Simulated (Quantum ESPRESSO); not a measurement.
# bismuthene, 1 layer: a series in biaxial strain, part 2 of 6

What law, if any, do the results for bismuthene, 1 layer follow against biaxial strain?

Quantum ESPRESSO 7.5; plane-wave DFT, PBE, GBRV ultrasoft pseudopotentials.

So far. Step 2 (Variable-cell relaxation of the reference):  The last row is no step: it is a fresh SCF in the final cell with a new plane-wave basis, -0 meV from the row before.

## Step 3: Relaxation with pw.x, -4 %

The input, m0.relax.in:

```
&control
  prefix = 'm0.relax'
  outdir = './out'
  pseudo_dir = './pseudo'
  nstep = 40
  forc_conv_thr = 0.0003
  calculation = 'relax'
  tstress = .true.
/
&system
  ibrav = 0
  nat = 2
  ntyp = 1
  ecutwfc = 50
  ecutrho = 250
  occupations = 'smearing'
  smearing = 'fd'
  degauss = 0.002
/
&electrons
  conv_thr = 1e-09
  mixing_beta = 0.4
  electron_maxstep = 120
  mixing_mode = 'plain'
/
&ions
/
ATOMIC_SPECIES
  Bi  208.9804  bi_pbe_v1.uspp.F.UPF
CELL_PARAMETERS angstrom
  4.16484757920000 0.00000000000000 0.00000000000000
  -2.08242379008000 3.60686380704000 0.00000000000000
  0.00000000000000 0.00000000000000 16.74000000000000
ATOMIC_POSITIONS crystal
  Bi  0.666666666700 0.333333333300 0.448398542000
  Bi  0.333333333300 0.666666666700 0.551601458000
K_POINTS automatic
  12 12 1 0 0 0
```

The run is started by

```
$ OMP_NUM_THREADS=1 mpirun -n 4 pw.x -nk 4 -in m0.relax.in > m0.relax.out
```

The program printed:

```text
[banner, memory and clock lines left out]
Program PWSCF v.7.5 starts
[citation notice left out]

[...]
Message from routine setup:
[...]
bravais-lattice index     =            0
     lattice parameter (alat)  =       7.8704  a.u.
     unit-cell volume          =    1696.9964 (a.u.)^3
     number of atoms/cell      =            2
     number of atomic types    =            1
     number of electrons       =        30.00
     number of Kohn-Sham states=           19
     kinetic-energy cutoff     =      50.0000  Ry
     charge density cutoff     =     250.0000  Ry
     scf convergence threshold =      1.0E-09
     mixing beta               =       0.4000
     number of iterations used =            8  plain     mixing
     energy convergence thresh.=      1.0E-04
     force convergence thresh. =      3.0E-04
     Exchange-correlation= SLA  PW   PBE  PBE
                           (   1   4   3   4   0   0   0)
     nstep                     =           40

[...]
PseudoPot. # 1 for Bi read from file:
     ./pseudo/bi_pbe_v1.uspp.F.UPF
     Pseudo is Ultrasoft + core correction, Zval = 15.0
     Generated by new atomic code, or converted to UPF format
     Using radial grid of  899 points,  6 beta functions with:
                l(1) =   0
                l(2) =   0
                l(3) =   1
                l(4) =   1
                l(5) =   2
                l(6) =   2
     Q(r) pseudized with  6 coefficients,  rinner =    1.000   1.000   1.000
                                                       1.000   1.000

     atomic species   valence    mass     pseudopotential
     Bi               15.00   208.98040     Bi( 1.00)

     12 Sym. Ops., with inversion, found

[...]
number of k points=    19  Fermi-Dirac smearing, width (Ry)=  0.0020
[...]
Dense  grid:   113283 G-vectors     FFT dimensions: (  40,  40, 160)

     Smooth grid:    81041 G-vectors     FFT dimensions: (  36,  36, 144)

     Check: negative core charge=   -0.000002

     Initial potential from superposition of free atoms

     starting charge      27.9999, renormalised to      30.0000

     negative rho (up, down):  9.063E-02 0.000E+00
     Starting wfcs are   18 randomized atomic wfcs +    1 random wfcs

     per-process dynamical memory:    76.5 Mb

     Self-consistent Calculation

     iteration #  1     ecut=    50.00 Ry     beta= 0.40
     Davidson diagonalization with overlap
     ethr =  1.00E-02,  avg # of iterations =  8.7

     negative rho (up, down):  8.442E-02 0.000E+00

     total energy              =    -370.38291114 Ry
     estimated scf accuracy    <       1.45943146 Ry

     iteration #  2     ecut=    50.00 Ry     beta= 0.40
[...]
negative rho (up, down):  8.512E-02 0.000E+00

[...]
total energy              =    -370.49696784 Ry
     estimated scf accuracy    <       0.12854284 Ry

     iteration #  3     ecut=    50.00 Ry     beta= 0.40
[...]
negative rho (up, down):  8.649E-02 0.000E+00

[...]
total energy              =    -370.52466901 Ry
     estimated scf accuracy    <       0.00641873 Ry

     iteration #  4     ecut=    50.00 Ry     beta= 0.40
[...]
negative rho (up, down):  8.798E-02 0.000E+00

[...]
total energy              =    -370.52631876 Ry
     estimated scf accuracy    <       0.00085829 Ry

     iteration #  5     ecut=    50.00 Ry     beta= 0.40
[...]
negative rho (up, down):  8.797E-02 0.000E+00

[...]
total energy              =    -370.52637381 Ry
     estimated scf accuracy    <       0.00013232 Ry

     iteration #  6     ecut=    50.00 Ry     beta= 0.40
[...]
negative rho (up, down):  8.798E-02 0.000E+00

[...]
total energy              =    -370.52639764 Ry
     estimated scf accuracy    <       0.00000400 Ry

[...]
iteration # 10     ecut=    50.00 Ry     beta= 0.40
[...]
negative rho (up, down):  8.803E-02 0.000E+00

[...]
total energy              =    -370.52639878 Ry
     estimated scf accuracy    <          5.9E-09 Ry

     iteration # 11     ecut=    50.00 Ry     beta= 0.40
[...]
negative rho (up, down):  8.803E-02 0.000E+00

[...]
total energy              =    -370.52639878 Ry
     estimated scf accuracy    <          3.3E-09 Ry

     iteration # 12     ecut=    50.00 Ry     beta= 0.40
[...]
negative rho (up, down):  8.803E-02 0.000E+00

[...]
total energy              =    -370.52639878 Ry
     estimated scf accuracy    <          3.0E-09 Ry

     iteration # 13     ecut=    50.00 Ry     beta= 0.40
[...]
negative rho (up, down):  8.803E-02 0.000E+00

[...]
End of self-consistent calculation

          k = 0.0000 0.0000 0.0000 ( 10133 PWs)   bands (ev):

   -22.9807 -22.9807 -22.8190 -22.8190 -22.7985 -22.5967 -22.5967 -22.5715
   -22.4566 -22.4566 -13.1082  -8.7092  -1.2841  -0.0276  -0.0276   0.5853
     2.6171   2.6171   3.2146

          k = 0.0000 0.0962 0.0000 ( 10133 PWs)   bands (ev):

   -22.9794 -22.9739 -22.8190 -22.8142 -22.7951 -22.5996 -22.5975 -22.5729
   -22.4664 -22.4571 -13.0359  -8.7207  -1.2490  -0.9528  -0.2093   1.3124
     2.2804   2.7660   3.3244

[...]
the Fermi energy is     0.2849 ev

!    total energy              =    -370.52639878 Ry
     estimated scf accuracy    <          3.2E-10 Ry
     smearing contrib. (-TS)   =      -0.00000001 Ry
     internal energy E=F+TS    =    -370.52639877 Ry

     The total energy is F=E-TS. E is the sum of the following terms:
     one-electron contribution =    -803.16222719 Ry
     hartree contribution      =     408.96281670 Ry
     xc contribution           =    -129.26113048 Ry
     ewald contribution        =     152.93414220 Ry

     convergence has been achieved in  13 iterations

     negative rho (up, down):  8.803E-02 0.000E+00

     Forces acting on atoms (cartesian axes, Ry/au):

     atom    1 type  1   force =     0.00000000    0.00000000   -0.02406023
     atom    2 type  1   force =     0.00000000    0.00000000    0.02406023

     Total force =     0.034026     Total SCF correction =     0.000018

[...]
hartree contribution      =     407.31604618 Ry
     xc contribution           =    -129.24947502 Ry
     ewald contribution        =     151.23336725 Ry

     convergence has been achieved in   6 iterations

     negative rho (up, down):  8.762E-02 0.000E+00

     Forces acting on atoms (cartesian axes, Ry/au):

     atom    1 type  1   force =    -0.00000000   -0.00000000   -0.01535356
     atom    2 type  1   force =     0.00000000    0.00000000    0.01535356

     Total force =     0.021713     Total SCF correction =     0.000176

     Computing stress (Cartesian axis) and pressure

     negative rho (up, down):  8.762E-02 0.000E+00
          total   stress  (Ry/bohr**3)                   (kbar)     P=        8.66
   0.00007319   0.00000000   0.00000000           10.77        0.00        0.00
   0.00000000   0.00007319   0.00000000            0.00       10.77        0.00
   0.00000000  -0.00000000   0.00003024            0.00       -0.00        4.45

     Energy error            =      9.5E-04 Ry
     Gradient error          =      1.5E-02 Ry/Bohr

     number of scf cycles    =   2
     number of bfgs steps    =   1

     energy             old  =    -370.5263987833 Ry
     energy             new  =    -370.5273439809 Ry

     CASE: energy            _new < energy            _old

     new trust radius        =       0.0264662539 bohr
     new conv_thr            =            9.5E-11 Ry

ATOMIC_POSITIONS (crystal)
Bi               0.6666666667        0.3333333333        0.4468013219
Bi               0.3333333333        0.6666666667        0.5531986781

[...]
NEW-OLD atomic charge density approx. for the potential

     Check: negative core charge=   -0.000002

     negative rho (up, down):  8.692E-02 0.000E+00

     per-process dynamical memory:    83.5 Mb

     Self-consistent Calculation

     iteration #  1     ecut=    50.00 Ry     beta= 0.40
     Davidson diagonalization with overlap
     ethr =  1.00E-06,  avg # of iterations =  6.3

     negative rho (up, down):  8.706E-02 0.000E+00

     total energy              =    -370.52789801 Ry
     estimated scf accuracy    <       0.00003561 Ry

[...]
iteration #  9     ecut=    50.00 Ry     beta= 0.40
[...]
negative rho (up, down):  8.729E-02 0.000E+00

[...]
End of self-consistent calculation

[...]
the Fermi energy is     0.3742 ev

!    total energy              =    -370.52790207 Ry
     estimated scf accuracy    <          1.2E-11 Ry
     smearing contrib. (-TS)   =      -0.00000011 Ry
     internal energy E=F+TS    =    -370.52790196 Ry

     The total energy is F=E-TS. E is the sum of the following terms:
     one-electron contribution =    -796.14439499 Ry
     hartree contribution      =     405.49545100 Ry
     xc contribution           =    -129.23670729 Ry
     ewald contribution        =     149.35774931 Ry

     convergence has been achieved in   9 iterations

     negative rho (up, down):  8.729E-02 0.000E+00

     Forces acting on atoms (cartesian axes, Ry/au):

     atom    1 type  1   force =     0.00000000    0.00000000   -0.00587317
     atom    2 type  1   force =     0.00000000    0.00000000    0.00587317

     Total force =     0.008306     Total SCF correction =     0.000010

     Computing stress (Cartesian axis) and pressure

     negative rho (up, down):  8.729E-02 0.000E+00
          total   stress  (Ry/bohr**3)                   (kbar)     P=        6.79
   0.00006336   0.00000000   0.00000000            9.32        0.00        0.00
   0.00000000   0.00006336   0.00000000            0.00        9.32        0.00
   0.00000000   0.00000000   0.00001184            0.00        0.00        1.74

     Energy error            =      5.6E-04 Ry
     Gradient error          =      5.9E-03 Ry/Bohr

     number of scf cycles    =   3
     number of bfgs steps    =   2

     energy             old  =    -370.5273439809 Ry
     energy             new  =    -370.5279020692 Ry

     CASE: energy            _new < energy            _old

     new trust radius        =       0.0163960232 bohr
     new conv_thr            =            5.6E-11 Ry

ATOMIC_POSITIONS (crystal)
Bi               0.6666666667        0.3333333333        0.4462830183
Bi               0.3333333333        0.6666666667        0.5537169817

[...]
NEW-OLD atomic charge density approx. for the potential

     Check: negative core charge=   -0.000002

     negative rho (up, down):  8.656E-02 0.000E+00

     per-process dynamical memory:    83.5 Mb

     Self-consistent Calculation

     iteration #  1     ecut=    50.00 Ry     beta= 0.40
     Davidson diagonalization with overlap
     ethr =  1.00E-06,  avg # of iterations =  5.0

     Threshold (ethr) on eigenvalues was too large:
     Diagonalizing with lowered threshold

     Davidson diagonalization with overlap
     ethr =  4.42E-08,  avg # of iterations =  3.2

     negative rho (up, down):  8.663E-02 0.000E+00

     total energy              =    -370.52800117 Ry
     estimated scf accuracy    <       0.00001549 Ry

[...]
iteration #  7     ecut=    50.00 Ry     beta= 0.40
[...]
negative rho (up, down):  8.675E-02 0.000E+00

[...]
End of self-consistent calculation

          k = 0.0000 0.0000 0.0000 ( 10133 PWs)   bands (ev):

   -22.8932 -22.8932 -22.7503 -22.7503 -22.7387 -22.5599 -22.5599 -22.5358
   -22.4322 -22.4322 -12.8861  -8.8104  -1.3790   0.1661   0.1661   0.7193
     2.6603   2.6603   3.1893

          k = 0.0000 0.0962 0.0000 ( 10133 PWs)   bands (ev):

   -22.8921 -22.8874 -22.7505 -22.7461 -22.7352 -22.5622 -22.5605 -22.5371
   -22.4407 -22.4325 -12.8156  -8.8168  -1.3414  -0.7603  -0.0140   1.4218
     2.3042   2.7931   3.3030

[...]
the Fermi energy is     0.3956 ev

!    total energy              =    -370.52800192 Ry
     estimated scf accuracy    <          5.4E-11 Ry
     smearing contrib. (-TS)   =      -0.00000025 Ry
     internal energy E=F+TS    =    -370.52800167 Ry

     The total energy is F=E-TS. E is the sum of the following terms:
     one-electron contribution =    -793.85633204 Ry
     hartree contribution      =     404.36366287 Ry
     xc contribution           =    -129.22885345 Ry
     ewald contribution        =     148.19352095 Ry

     convergence has been achieved in   7 iterations

     negative rho (up, down):  8.675E-02 0.000E+00

     Forces acting on atoms (cartesian axes, Ry/au):

     atom    1 type  1   force =     0.00000000    0.00000000   -0.00023491
     atom    2 type  1   force =     0.00000000    0.00000000    0.00023491

     Total force =     0.000332     Total SCF correction =     0.000003

     Computing stress (Cartesian axis) and pressure

     negative rho (up, down):  8.675E-02 0.000E+00
          total   stress  (Ry/bohr**3)                   (kbar)     P=        5.71
   0.00005786   0.00000000   0.00000000            8.51        0.00        0.00
   0.00000000   0.00005786   0.00000000            0.00        8.51        0.00
   0.00000000   0.00000000   0.00000078            0.00        0.00        0.11

     Energy error            =      1.0E-04 Ry
     Gradient error          =      2.3E-04 Ry/Bohr

     bfgs converged in   4 scf cycles and   3 bfgs steps
     (criteria: energy <  1.0E-04 Ry, force <  3.0E-04 Ry/Bohr)

     End of BFGS Geometry Optimization

     Final energy             =    -370.5280019209 Ry

     File ./out/m0.relax.bfgs deleted, as requested
Begin final coordinates

ATOMIC_POSITIONS (crystal)
Bi               0.6666666667        0.3333333333        0.4462830183
Bi               0.3333333333        0.6666666667        0.5537169817
End final coordinates

[...]
```

It took 83 s on 4 MPI ranks of Arm Neoverse V1, shared host; peak memory 0.75 GiB.

Relaxation path:

| step | energy less that of the first step (eV) | largest force (eV/Å) |
| --- | --- | --- |
| 1 | 0.0000 | 0.6186 |
| 2 | -0.0129 | 0.3948 |
| 3 | -0.0205 | 0.1510 |
| 4 | -0.0218 | 0.0060 |

The atoms that moved most (Å):

```csv
atom,dx,dy,dz,length
Bi1,0.000,0.000,-0.035,0.035
Bi2,0.000,0.000,0.035,0.035
```

Final coordinates:

```cif
data_structure
_symmetry_space_group_name_H-M 'P 1'
_symmetry_Int_Tables_number 1
_cell_length_a 4.1648
_cell_length_b 4.1648
_cell_length_c 16.7400
_cell_angle_alpha 90.000
_cell_angle_beta 90.000
_cell_angle_gamma 120.000
_cell_volume 251.47
loop_
_atom_site_label
_atom_site_type_symbol
_atom_site_fract_x
_atom_site_fract_y
_atom_site_fract_z
_atom_site_occupancy
Bi1 Bi 0.66667 0.33333 0.44628 1
Bi2 Bi 0.33333 0.66667 0.55372 1
```

The relaxation lowers the energy by 11 meV an atom.

Read from the output:

* free energy: -5041.2903 eV
* Fermi energy: 0.3956 eV

[end of part 2 of 6]

[Logs are printed without paths, hosts, clocks, repeated set-up lines and the standing remarks that a program may print on its own settings, such as how far it seeks lower states.]

[Hosts, paths, dates, database ids (printed as entryN), source tags and the programs' standing remarks are cut or masked in the printed files.]

[Maps of the electrostatic potential energy from the unnamed code leave out the sawtooth potential of an applied field or a dipole correction, so their vacuum need not be flat; planar profiles and work functions include it.]
